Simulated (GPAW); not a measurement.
## TlCl (honeycomb monolayer): G0W0 with GPAW, start to end

Aim: the G0W0 gap of TlCl (honeycomb monolayer) on LDA, step by step.

Method: LDA and many-body steps on it, plane waves, in GPAW 26.7.0.

## 1. The starting structure

The cell holds 2 atoms: 1 Tl and 1 Cl. Cell: a = 3.799 Å, b = 3.799 Å, c = 11.400 Å, α = 90.0°, β = 90.0°, γ = 120.0°. Vacuum lies along c.

As a file:

```
Tl Cl
1.0
     3.79945    0.00000    0.00000
    -1.89973    3.29042    0.00000
     0.00000    0.00000   11.40000
Tl Cl
1 1
Direct
  0.33333 0.66667 0.48246
  0.66667 0.33333 0.51754
```

The start is a generated structure, not a measured one. Spin-orbit coupling is left out unless a step names it.

## 2. Relaxation

This step: GPAW 26.7.0; DFT, LDA, plane waves, PAW.

Gaps follow bond lengths, so the structure is brought to rest first.

run.py reads:

```python
import json
import numpy as np
from gpaw.mpi import world
from ase import Atoms
from ase.constraints import FixSymmetry
from ase.filters import FrechetCellFilter
from ase.optimize import BFGS
from gpaw import GPAW, PW, FermiDirac

atoms = Atoms(['Tl', 'Cl'],
    cell=[[3.7994513505, 0.0000000000, 0.0000000000],
      [-1.8997256753, 3.2904213900, 0.0000000000],
      [0.0000000000, 0.0000000000, 11.4000000000]],
    scaled_positions=[[0.3333333333, 0.6666666667, 0.4824561404],
      [0.6666666667, 0.3333333333, 0.5175438596]],
    pbc=(True, True, False))
atoms.set_constraint(FixSymmetry(atoms))
atoms.calc = GPAW(mode=PW(550),
    xc='LDA',
    kpts={'size': (9, 9, 1), 'gamma': True},
    occupations=FermiDirac(0.02),
    convergence={'density': 1e-5},
    txt='relax.txt')
steps = []
opt = BFGS(FrechetCellFilter(atoms, mask=[1, 1, 0, 0, 0, 1]), logfile='bfgs.log')
opt.attach(lambda: steps.append([atoms.get_potential_energy(), atoms.cell[:], atoms.positions.copy(), atoms.get_forces()]))
converged = opt.run(fmax=0.03, steps=50)
res = {'converged': bool(converged), 'steps': steps, 'cell': atoms.cell[:], 'frac': atoms.get_scaled_positions()}

if world.rank == 0:
    with open('result.json', 'w') as f:
        json.dump(res, f, default=lambda x: x.tolist())
```

Started as:

```
mpirun -n 4 gpaw python run.py
```

Numbers of over 12 decimals in the logs are rounded to 6 here.

The log of the run:

```text
Step     Time          Energy          fmax
BFGS:    0        -2.017374       10.989766
BFGS:    1        -5.019355        5.296151
BFGS:    2        -6.315471        1.834515
[...]
BFGS:   14        -6.734101        0.083703
BFGS:   15        -6.736829        0.026125
```

The job ended after 68 s (4 MPI ranks of Intel Xeon Platinum 8488C (Sapphire Rapids), shared host; peak memory 1.1 GiB; 4.5 min of CPU time).

The steps of the relaxation:

```tsv
step	energy less that of the first step (eV)	largest force (eV/Å)
1	0.0000	4.7754
2	-3.0020	2.6225
3	-4.2981	1.0694
4	-4.5616	0.4418
5	-4.6067	0.1774
6	-4.6104	0.1062
7	-4.6110	0.0904
8	-4.6125	0.0624
9	-4.6159	0.0091
10	-4.6216	0.0744
11	-4.6299	0.1938
12	-4.6471	0.2880
13	-4.6925	0.4080
14	-4.7127	0.2580
15	-4.7167	0.0837
16	-4.7195	0.0072
```

The atoms that moved most (Å):

```tsv
atom	dx	dy	dz	length
Tl1	0.000	0.000	-0.618	0.618
Cl2	0.000	0.000	0.618	0.618
```

The relaxed structure:

```xyz
2
Lattice="3.9009 0.0000 0.0000 -1.9505 3.3783 0.0000 0.0000 0.0000 11.4000" Properties=species:S:1:pos:R:3
Tl    0.0000    2.2522    4.8829
Cl    1.9505    1.1261    6.5185
```

## 3. Ground state

The ground-state density comes first.

run.py reads:

```python
import json
import numpy as np
from gpaw.mpi import world
from ase import Atoms
from gpaw import GPAW, PW, FermiDirac

atoms = Atoms(['Tl', 'Cl'],
    cell=[[3.9009282599, 0.0000000000, 0.0000000000],
      [-1.9504641299, 3.3783029714, 0.0000000000],
      [0.0000000000, 0.0000000000, 11.4000000000]],
    scaled_positions=[[0.3333333333, 0.6666666667, 0.4283273920],
      [0.6666666667, 0.3333333333, 0.5718020595]],
    pbc=(True, True, False))
calc = GPAW(mode=PW(450),
    xc='LDA',
    kpts={'size': (9, 9, 1), 'gamma': True},
    occupations=FermiDirac(0.001),
    nbands=-7,
    convergence={'density': 1e-6, 'bands': -3},
    maxiter=100,
    txt='gs.txt')
atoms.calc = calc
res = {'energy': atoms.get_potential_energy()}
kpts = calc.get_ibz_k_points()
res['kpts'] = kpts
res['eigenvalues'] = [calc.get_eigenvalues(kpt=k) for k in range(len(kpts))]
res['n_electrons'] = calc.get_number_of_electrons()
calc.write('gs.gpw')

if world.rank == 0:
    with open('result.json', 'w') as f:
        json.dump(res, f, default=lambda x: x.tolist())
```

Started as:

```
mpirun -n 4 gpaw python run.py
```

The log of the run:

```text
__  _  _
 | _ |_)|_||  |
 |__||  | ||/\| - 26.7.0

Input parameters:
  mode=PW(ecut=450.000000),
  convergence={'density': 1e-06, 'bands': -3},
  kpts=MonkhorstPack(size=(9, 9, 1), gamma=True),
  maxiter=100,
  nbands=-7,
  occupations=Occupations(name='fermi-dirac', width=0.001, fixmagmom=False),
  xc=XC(name='LDA')
  [... matrices ...]
Diagonalizing LCAO Hamiltonian
Converting LCAO to pw mode

            Cl

        Tl

Atoms  # Å, Bohr magnetons
|   | symbol |         x |        y |        z |    initial magnetic moments |
| 0 |     Tl | -0.000000 | 2.252202 | 4.882932 | ( 0.0000,  0.0000,  0.0000) |
| 1 |     Cl |  1.950464 | 1.126101 | 6.518543 | ( 0.0000,  0.0000,  0.0000) |

Unit cell  # Å
| periodic |         x |        y |         z |   lengths |     angles |
|      yes |  3.900928 | 0.000000 |  0.000000 |  3.900928 |  90.000000 |
|      yes | -1.950464 | 3.378303 |  0.000000 |  3.900928 |  90.000000 |
|       no |  0.000000 | 0.000000 | 11.400000 | 11.400000 | 120.000000 |

Number of symmetries: 6
Symmetry operations  # r_c * U_cc + t_c -> r_c
|   | kind |            matrix            |
| 0 |  σ   |  1, 1, 0,  0,-1, 0,  0, 0, 1 |
| 1 |  E   |  1, 0, 0,  0, 1, 0,  0, 0, 1 |
| 2 |  C3  |  0, 1, 0, -1,-1, 0,  0, 0, 1 |
| 3 |  σ   |  0,-1, 0, -1, 0, 0,  0, 0, 1 |
| 4 |  σ   | -1, 0, 0,  1, 1, 0,  0, 0, 1 |
| 5 |  C3  | -1,-1, 0,  1, 0, 0,  0, 0, 1 |

BZ-sampling:
  Number of BZ points: 81
  Number of IBZ points: 12

  Monkhorst-Pack size: [9, 9, 1]
  Monkhorst-Pack shift: [0, 0, 0]

K-points  # in reciprocal-cell coordinates
|     |                                coordinates |     weight |
|   0 | (  0.00000000,   0.00000000,   0.00000000) | 0.01234568 |
|   1 | (  0.11111111,   0.00000000,   0.00000000) | 0.07407407 |
|   2 | (  0.22222222,  -0.11111111,   0.00000000) | 0.07407407 |
|   3 | (  0.22222222,   0.00000000,   0.00000000) | 0.07407407 |
|   4 | (  0.33333333,  -0.11111111,   0.00000000) | 0.14814815 |
|   5 | (  0.33333333,   0.00000000,   0.00000000) | 0.07407407 |
|   6 | (  0.33333333,   0.33333333,   0.00000000) | 0.02469136 |
|   7 | (  0.44444444,  -0.22222222,   0.00000000) | 0.07407407 |
|   8 | (  0.44444444,  -0.11111111,   0.00000000) | 0.14814815 |
|   9 | (  0.44444444,   0.00000000,   0.00000000) | 0.07407407 |
| ... |                                            |            |
|  11 | (  0.44444444,   0.44444444,   0.00000000) | 0.07407407 |

Plane wave coefficients: 3267
Cutoff: 450.000000 eV

Spin-components: 1 (collinear spins)
Bands:           17
Projectors:      11
Spin-degeneracy: 2
Datatype:        complex128

  Storage: CPU
  Wave functions: 10_663_488 bytes (2_665_872 per core)
  Projectors: 13_799_808 bytes (3_449_952 per core)
  [... matrices ...]
Parallelization:
  kpt:    4
  domain: 1
  band:   1

Density:
  Valence electrons: 20.0
  Components: 1
  Grid points: [20 20 56]
  Charge: 0.0  # |e|

Potential:
  Grid points: [20 20 56]

species:
  Tl:
    name:    Thallium
    Z:       81.0
    valence: 13
    core:    68
    charge:  0.0  # [|e|]
    compensation charges:
      type: gauss
      rc: 0.38  # [Å]
      lmax: 2
    cutoffs:
      filter: 2.11  # [Å]
      core: 2.55  # [Å]
    projectors
    | kind |    occ | energy [eV] | rcut [Å] |
    |   6s |  2.000 |      -9.777 |    1.212 |
    |   6p |  1.000 |      -2.584 |    1.270 |
    |   5d | 10.000 |     -15.654 |    1.191 |
    |    s |        |      17.435 |    1.212 |
    |    p |        |      24.627 |    1.270 |
    |    d |        |      11.557 |    1.191 |

    Using partial waves for Tl as LCAO basis

  Cl:
    name:    Chlorine
    Z:       17.0
    valence: 7
    core:    10
    charge:  0.0  # [|e|]
    compensation charges:
      type: gauss
      rc: 0.25  # [Å]
      lmax: 2
    cutoffs:
      filter: 1.40  # [Å]
      core: 1.49  # [Å]
    projectors
    | kind |    occ | energy [eV] | rcut [Å] |
    |   3s |  2.000 |     -20.688 |    0.794 |
    |   3p |  5.000 |      -8.701 |    0.794 |
    |    s |        |       6.523 |    0.794 |
    |    p |        |      18.511 |    0.794 |
    |    d |        |       0.000 |    0.794 |

    Using partial waves for Cl as LCAO basis

Reference energy: -562266.967151  # eV

eigensolver:
  PPCG
  Converge bands: -3
  niter=2

density mixing:
  MSR1-Mixer
  Pratt-step length: 0.05
  Maximum mixing coefficient: 0.75
  Old densities: 10
  SVD Regularization: 0.005
  Good broyden scale: 1.0
  Trust region scale: 1.0
  Backstep threshold: 4.0
  History deletion threshold: 6.0
  Fourier metric: weight=20.0, sigma=0.015

occupation numbers:
  Fermi-Dirac:
    width: 0.0010  # eV

poisson solver:
  ecut: 3600.000000  # eV

xc functional:
  name: None

Initialization done in: 1.650 s

convergence criteria:
- Maximum integral of absolute [dens]ity change: 1e-06 electrons / valence electron
- Maximum [total energy] change in last 3 cyles: 0.0005 eV / valence electron
- Maximum integral of absolute [eigenst]ate change: 4e-08 eV^2 / valence electron
maximum number of iterations: 100

SCF iterations
|iter     |     time |      energy | eigst |  dens |
|iter:   1|  |   -6.971337 | +1.34 |       |
|iter:   2|  |   -6.902398 | +0.22 | -1.34 |
|iter:   3|  |   -6.689578 | -0.79 | -1.38 |
|iter:   4|  |   -6.684370 | -2.09 | -1.84 |
|iter:   5|  |   -6.683877c| -3.10 | -2.23 |
|iter:   6|  |   -6.683782c| -3.97 | -2.71 |
|iter:   7|  |   -6.683777c| -5.02 | -3.38 |
|iter:   8|  |   -6.683777c| -6.06 | -3.87 |
|iter:   9|  |   -6.683777c| -6.97 | -4.43 |
|iter:  10|  |   -6.683777c| -7.64c| -5.13 |
|iter:  11|  |   -6.683777c| -8.00c| -5.60 |
|iter:  12|  |   -6.683777c| -8.43c| -6.24c|

Converged in 12 steps
SCF loop duration: 1.823 s (0.152 s/step)
Energy contributions relative to reference atoms: (reference = -562266.967151)
  [... matrices ...]
Energy contributions:
  Kinetic:          10.187858
  Coulomb:         -10.484363
  Zero:              0.078717
  External:          0.000000
  Xc:               -6.465989
  Entropy:          -0.000000
  Spinorbit:         0.000000
  ----------------------------
  Free energy:      -6.683777
  Extrapolated:     -6.683777

dipole moment: (-1.412609, 0.815575, -0.224964)  # |e|*Ang

Fermi level: -1.581
Eigenvalues  # (at kpt = [0.000, 0.000, 0.000])
| band index |      eig [eV] | occ [0-2] |
|          0 |       -16.809 |     2.000 |
|        ... |               |           |
|          2 |       -12.654 |     2.000 |
|          3 |       -12.588 |     2.000 |
|          4 |       -12.478 |     2.000 |
|          5 |       -12.478 |     2.000 |
|          6 |        -8.100 |     2.000 |
|          7 |        -4.049 |     2.000 |
|          8 |        -4.049 |     2.000 |
|          9 |        -3.730 |     2.000 |
|         10 |         0.296 |     0.000 |
|         11 |         3.073 |     0.000 |
|         12 |         4.418 |     0.000 |
|         13 |         4.588 |     0.000 |
|         14 |         4.588 |     0.000 |
|         15 |         5.812 |     0.000 |
|         16 |         8.401 |     0.000 |

Gap: 3.285 eV
Transition (v -> c):
  (s=0, k=6, n=9, [0.33, 0.33, 0.00]) -> (s=0, k=9, n=10, [0.44, 0.00, 0.00])
Direct/indirect transitions are different
Direct gap: 3.490 eV
Transition at: (s=0, k=9, n=9, [0.44, 0.00, 0.00])
vacuum-level: 3.460  # V
# Writing to gs.gpw (mode='')
  [... matrices ...]
```

Run time: 5.1 s. Hardware: 4 MPI ranks; peak memory 0.7 GiB; 20 s of CPU time.

Numbers from this step:

```
total energy               : -6.684 eV
gap                        : 3.285 eV
k of the valence top       : 0.3333, 0.3333, 0
k of the conduction bottom : 0.4444, 0, 0
least direct gap           : 3.490 eV
```

The gap is indirect, with the least direct gap 0.21 eV higher.

## 4. Bands along the symmetry lines

Levels along a band path, at the cheap level, show where the edges lie and whether the meshes to come will hold them.

run.py reads:

```python
import json
import numpy as np
from gpaw.mpi import world
from gpaw import GPAW

path = [[0.000000, 0.000000, 0.000000],
    [0.062500, 0.000000, 0.000000],
    [0.125000, 0.000000, 0.000000],
    [0.187500, 0.000000, 0.000000],
    [0.250000, 0.000000, 0.000000],
    [0.312500, 0.000000, 0.000000],
    [0.375000, 0.000000, 0.000000],
    [0.437500, 0.000000, 0.000000],
    [0.500000, 0.000000, 0.000000],
    [0.479167, 0.041667, 0.000000],
    [0.458333, 0.083333, 0.000000],
    [0.437500, 0.125000, 0.000000],
    [0.416667, 0.166667, 0.000000],
    [0.395833, 0.208333, 0.000000],
    [0.375000, 0.250000, 0.000000],
    [0.354167, 0.291667, 0.000000],
    [0.333333, 0.333333, 0.000000],
    [0.291667, 0.291667, 0.000000],
    [0.250000, 0.250000, 0.000000],
    [0.208333, 0.208333, 0.000000],
    [0.166667, 0.166667, 0.000000],
    [0.125000, 0.125000, 0.000000],
    [0.083333, 0.083333, 0.000000],
    [0.041667, 0.041667, 0.000000],
    [0.000000, 0.000000, 0.000000]]
calc = GPAW('gs.gpw').fixed_density(kpts=path,
    symmetry='off',
    nbands=20,
    convergence={'bands': 16},
    txt='bands.txt')
res = {}
kpts = calc.get_ibz_k_points()
res['kpts'] = kpts
res['eigenvalues'] = [calc.get_eigenvalues(kpt=k) for k in range(len(kpts))]
res['n_electrons'] = calc.get_number_of_electrons()

if world.rank == 0:
    with open('result.json', 'w') as f:
        json.dump(res, f, default=lambda x: x.tolist())
```

Started as:

```
mpirun -n 4 gpaw python run.py
```

The log of the run:

```text
Diagonalizing LCAO Hamiltonian
Converting LCAO to pw mode
convergence criteria:
- Maximum integral of absolute [eigenst]ate change: 4e-08 eV^2 / valence electron
maximum number of iterations: 100

SCF iterations
|iter     |     time |      energy | eigst |  dens |
|iter:   1|  |             | +1.90 |       |
|iter:   2|  |             | +0.78 |       |
|iter:   3|  |             | -0.41 |       |
[...]
|iter:   9|  |             | -6.23 |       |
|iter:  10|  |             | -6.97 |       |
|iter:  11|  |             | -7.64c|       |
SCF steps: 11
  __  _  _
 | _ |_)|_||  |
 |__||  | ||/\| - 26.7.0

Input parameters:
  mode=PW(ecut=450.000000),
  convergence={'bands': 16},
  gpts=array([20, 20, 56]),
  kpts=KPoints(kpts=array([[0.      , 0.      , 0.      ],
         [0.0625  , 0.      , 0.      ],
         [0.125   , 0.      , 0.      ],
         [0.1875  , 0.      , 0.      ],
[...]
[0.479167, 0.041667, 0.      ],
         [0.458333, 0.083333, 0.      ],
[...]
[0.416667, 0.166667, 0.      ],
[...]
[0.25    , 0.25    , 0.      ],
[...]
[0.125   , 0.125   , 0.      ],
         [0.083333, 0.083333, 0.      ],
         [0.041667, 0.041667, 0.      ],
         [0.      , 0.      , 0.      ]])),
  maxiter=100,
  nbands=20,
  occupations=Occupations(name='fermi-dirac', width=0.001, fixmagmom=False),
  parallel={},
  symmetry=Symmetry(point_group=False, time_reversal=False),
  xc=XC(name='LDA')
```

It took 6.9 s on 4 MPI ranks; peak memory 0.78 GiB.

This step gave:

```yaml
gap: 3.220 eV
k_of_the_valence_top: 0.3333, 0.3333, 0
k_of_the_conduction_bottom: 0.5, 0, 0
least_direct_gap: 3.458 eV
```

The gap is 3.220 eV, −0.064 eV from the run before at this level.

The electronic bands at the labelled points (eV, zero at the top of the highest filled band):

```tsv
point	band 7	band 8	band 9	band 10	band 11	band 12	band 13	band 14
Γ	-4.75	-0.70	-0.70	-0.38	3.65	6.43	7.77	7.94
halfway	-4.50	-1.63	-0.93	-0.09	4.32	5.43	7.31	7.47
M	-4.34	-1.91	-1.16	-0.24	3.22	5.74	6.96	8.24
halfway	-4.26	-1.90	-1.49	-0.09	3.46	5.59	6.24	8.64
K	-4.18	-2.08	-1.56	0.00	3.70	4.78	6.49	9.39
halfway	-4.44	-1.66	-1.17	-0.04	4.35	5.59	6.48	7.65
Γ	-4.75	-0.70	-0.70	-0.38	3.65	6.43	7.77	7.94
```

The electronic bands as a text plot (rows in eV, shown from -8.0 to 7.9 only):

```
    7.6 |++++++++++++++                             +++++++++++++
    6.9 |    +++++     +++++++++                       ++++++
    6.3 |++++++                 +++++++++++++++++++++++   +++++++
    5.6 |      +++++++++++++++++++++++        ++++++++++++
    4.9 |                             ++++++++
    4.3 |    ++++++++++                          ++++++++++++
    3.6 |++++          +++++    +++++++++++++++++            ++++
    2.9 |                   ++++
    2.3 |
    1.6 |
    0.9 |
    0.3 |                             *****************
   -0.4 |*****************************                 **********
   -1.0 | ***********************                   ************
   -1.7 |         ****************************************
   -2.4 |                              ****
   -3.0 |
   -3.7 |
   -4.4 |    ************************************************
   -5.0 |****                                                ****
   -5.7 |
   -6.3 |
   -7.0 |
   -7.7 |
         Γ                   M           K                      Γ
```

## 5. Empty states on the mesh, 6×6×1 mesh, 254 bands

The sums over transitions need many empty states on a uniform mesh; this step solves for them.

run.py reads:

```python
import json
import numpy as np
from gpaw.mpi import world
from gpaw import GPAW

calc = GPAW('gs.gpw').fixed_density(kpts={'size': (6, 6, 1), 'gamma': True},
    parallel={'domain': 1, 'band': 1},
    txt='nscf.txt')
calc.diagonalize_full_hamiltonian(nbands=254)
calc.write('full.gpw', mode='all')
res = {}
kpts = calc.get_ibz_k_points()
res['kpts'] = kpts
res['eigenvalues'] = [calc.get_eigenvalues(kpt=k) for k in range(len(kpts))]
res['n_electrons'] = calc.get_number_of_electrons()

if world.rank == 0:
    with open('result.json', 'w') as f:
        json.dump(res, f, default=lambda x: x.tolist())
```

Started as:

```
mpirun -n 4 gpaw python run.py
```

The log of the run:

```text
Diagonalizing LCAO Hamiltonian
Converting LCAO to pw mode
convergence criteria:
- Maximum integral of absolute [eigenst]ate change: 4e-08 eV^2 / valence electron
maximum number of iterations: 100

SCF iterations
|iter     |     time |      energy | eigst |  dens |
|iter:   1|  |             | +1.27 |       |
|iter:   2|  |             | +0.21 |       |
|iter:   3|  |             | -0.86 |       |
[...]
|iter:   8|  |             | -5.77 |       |
|iter:   9|  |             | -6.77 |       |
|iter:  10|  |             | -7.48c|       |
SCF steps: 10
  __  _  _
 | _ |_)|_||  |
 |__||  | ||/\| - 26.7.0

Input parameters:
  mode=PW(ecut=450.000000),
  convergence={'density': 1e-06, 'bands': -3},
  gpts=array([20, 20, 56]),
  kpts=MonkhorstPack(size=(6, 6, 1), gamma=True),
  maxiter=100,
  nbands=17,
  occupations=Occupations(name='fermi-dirac', width=0.001, fixmagmom=False),
  parallel={'domain': 1, 'band': 1},
  xc=XC(name='LDA')
Matrix size: 3267x3267
# Writing to full.gpw (mode='all')
  [... matrices ...]

timing:  # [seconds]
  Total: 45.259  # ━━━━━━━━━━━━━━━━━━━━━━━━━━━━━━━━━━━━━━━━━━━━━━━━━━━━━━━━━━
```

Run time: 49 s. Hardware: 4 MPI ranks; peak memory 4 GiB; 3.3 min of CPU time.

Numbers from this step:

```yaml
gap: 3.220 eV
k_of_the_valence_top: 0.3333, 0.3333, 0
k_of_the_conduction_bottom: 0.5, 0.5, 0
least_direct_gap: 3.458 eV
k_points_computed: 7
lowest_point_of_the_top_converged_band_above_the_valence_top: 79.7509 eV
```

On this mesh the gap is 3.220 eV.

(Continued in part 2 of 2.)

[Paths, hosts, dates, memory and timing lines, banners, echoed tables and standing remarks are left out of the program output.]

[Logs are printed without paths, hosts, clocks, repeated set-up lines and the standing remarks that a program may print on its own settings, such as how far it seeks lower states.]

[Runs of the session that timed out or met a known fault of the program may be left out.]

[Hosts, paths, dates, database ids (printed as entryN), source tags and the programs' standing remarks are cut or masked in the printed files.]
